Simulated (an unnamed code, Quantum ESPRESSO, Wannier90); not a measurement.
# straight Os chain, spacing 2.28 Å: Wannier functions and conductance, part 2 of 6

Aim: a Wannier model and the conductance steps that follow from it, for this wire: straight Os chain, spacing 2.28 Å.

Quantum ESPRESSO 7.5 and Wannier90 3.1.0; plane-wave DFT, PBE, PseudoDojo norm-conserving pseudopotentials; cross-check by the unnamed code with PAW datasets.

So far. Step 2 (Self-consistent run): The run needed 9 iterations to bring the estimated error under 1e-07 Ry.

## 6. Wannier functions and transport, with dis_win_max − E_F = 9.0

Level of this step: maximally localised Wannier functions and ballistic conductance; plane-wave DFT, PBE, PseudoDojo norm-conserving pseudopotentials (Wannier90).

File wan_try.win:

```
num_wann = 9
num_bands = 37
num_iter = 200
num_print_cycles = 20
conv_tol = 1e-8
conv_window = 5
guiding_centres = true
dis_num_iter = 1500
dis_conv_tol = 1e-8
dis_win_min = -13.3687
dis_win_max = 6.6313
dis_froz_max = -0.8687
search_shells = 120
fermi_energy = -2.3687

transport = true
transport_mode = bulk
one_dim_axis = z
dist_cutoff = 18.14
dist_cutoff_mode = one_dim
tran_win_min = -4.0
tran_win_max = 2.0
tran_energy_step = 0.02

bands_plot = true
bands_num_points = 96
begin kpoint_path
G 0.0 0.0 0.0 Z 0.0 0.0 0.5
end kpoint_path

begin projections
Os:s;p;d
end projections

begin unit_cell_cart
ang
  8.0000000000 0.0000000000 0.0000000000
  0.0000000000 8.0000000000 0.0000000000
  0.0000000000 0.0000000000 2.2800000000
end unit_cell_cart

begin atoms_frac
  Os 0.0000000000 0.0000000000 0.0000000000
end atoms_frac

mp_grid = 1 1 16
begin kpoints
  0.0 0.0 0.0000000000
  0.0 0.0 0.0625000000
  0.0 0.0 0.1250000000
  0.0 0.0 0.1875000000
  0.0 0.0 0.2500000000
  0.0 0.0 0.3125000000
  0.0 0.0 0.3750000000
  0.0 0.0 0.4375000000
  0.0 0.0 0.5000000000
  0.0 0.0 0.5625000000
  0.0 0.0 0.6250000000
  0.0 0.0 0.6875000000
  0.0 0.0 0.7500000000
  0.0 0.0 0.8125000000
  0.0 0.0 0.8750000000
  0.0 0.0 0.9375000000
end kpoints
```

Launch:

```
$ OMP_NUM_THREADS=1 wannier90.x wan_try > wan_try.run.log
```

The program printed:

```text
+---------------------------------------------------+
             |                                                   |
             |                   WANNIER90                       |
             |                                                   |
             +---------------------------------------------------+
             |                                                   |
             |        Welcome to the Maximally-Localized         |
             |        Generalized Wannier Functions code         |
[...]
|  Wannier90 Developer Group:                       |
             |    Giovanni Pizzi    (EPFL)                       |
             |    Valerio Vitale    (Cambridge)                  |
             |    David Vanderbilt  (Rutgers University)         |
             |    Nicola Marzari    (EPFL)                       |
             |    Ivo Souza         (Universidad del Pais Vasco) |
             |    Arash A. Mostofi  (Imperial College London)    |
             |    Jonathan R. Yates (University of Oxford)       |
[...]
|  For the full list of Wannier90 3.x authors,      |
             |  please check the code documentation and the      |
             |  README on the GitHub page of the code            |
[...]
|  Please cite                                      |
[...]
|  [ref] "Wannier90 as a community code:            |
             |        new features and applications",            |
             |        G. Pizzi et al., J. Phys. Cond. Matt. 32,  |
             |        165902 (2020).                             |
[...]
|  in any publications arising from the use of      |
             |  this code. For the method please cite            |
[...]
|  [ref] "Maximally Localized Generalised Wannier   |
             |         Functions for Composite Energy Bands"     |
             |         N. Marzari and D. Vanderbilt              |
             |         Phys. Rev. B 56 12847 (1997)              |
[...]
|  [ref] "Maximally Localized Wannier Functions     |
             |         for Entangled Energy Bands"               |
             |         I. Souza, N. Marzari and D. Vanderbilt    |
             |         Phys. Rev. B 65 035109 (2001)             |
[...]
| Copyright (c) 1996-2020                           |
             |        The Wannier90 Developer Group and          |
             |        individual contributors                    |
[...]
|      Release: 3.1.0        5th March    2020      |
[...]
| This program is free software; you can            |
[...]
|                        Shell   # Nearest-Neighbours                        |
 |                        -----   --------------------                        |
 |                          1               2                                 |
 |                          5               4                                 |
[...]
| Completeness relation is fully satisfied [Eq. (B1), PRB 56, 12847 (1997)]  |
[...]
|                  b_k Vectors (Ang^-1) and Weights (Ang^2)                  |
 |                  ----------------------------------------                  |
 |            No.         b_k(x)      b_k(y)      b_k(z)        w_b           |
 |            ---        --------------------------------     --------        |
 |             1         0.000000    0.000000    0.172236    16.854657        |
 |             2         0.000000    0.000000   -0.172236    16.854657        |
 |             3         0.785398    0.000000    0.000000     0.810569        |
 |             4         0.000000    0.785398    0.000000     0.810569        |
 |             5         0.000000   -0.785398    0.000000     0.810569        |
 |             6        -0.785398    0.000000    0.000000     0.810569        |
[...]
|                           b_k Directions (Ang^-1)                          |
 |                           -----------------------                          |
 |            No.           x           y           z                         |
 |            ---        --------------------------------                     |
 |             1         0.000000    0.000000    0.172236                     |
 |             2         0.785398    0.000000    0.000000                     |
 |             3         0.000000    0.785398    0.000000                     |
[...]
 *============================================================================*

 Starting a new Wannier90 calculation ...

 Reading overlaps from wan_try.mmn

 Reading projections from wan_try.amn

 *------------------------------- DISENTANGLE --------------------------------*
 +----------------------------------------------------------------------------+
 |                              Energy  Windows                               |
 |                              ---------------                               |
 |                   Outer:  -13.36870  to    6.63130  (eV)                   |
 |                   Inner:  -13.36870  to   -0.86870  (eV)                   |
 +----------------------------------------------------------------------------+
 Error at k-point    8 ndimwin  6 num_wann  9
 Exiting.......
 dis_windows: Energy window contains fewer states than number of target WFs
[the rest left out]
[key lines of the parts left out:]
|  Fermi energy (eV)                         :            -2.369             |
```

Hardware: 1 MPI rank of Intel Xeon Platinum 8488C (Sapphire Rapids), shared host.

The program refused the input before any cycle.

The fault put into the input: an outer window with fewer states than Wannier functions at some k (dis_win_max − E_F = 9.0).

The outer window must hold at least num_wann states at every k: widen it, with enough bands computed to fill it.

(Part 2 of 6 ends here.)

[Logs are printed without paths, hosts, clocks, repeated set-up lines and the standing remarks that a program may print on its own settings, such as how far it seeks lower states.]

[Hosts, paths, dates, database ids (printed as entryN), source tags and the programs' standing remarks are cut or masked in the printed files.]

[Maps of the electrostatic potential energy from the unnamed code leave out the sawtooth potential of an applied field or a dipole correction, so their vacuum need not be flat; planar profiles and work functions include it.]
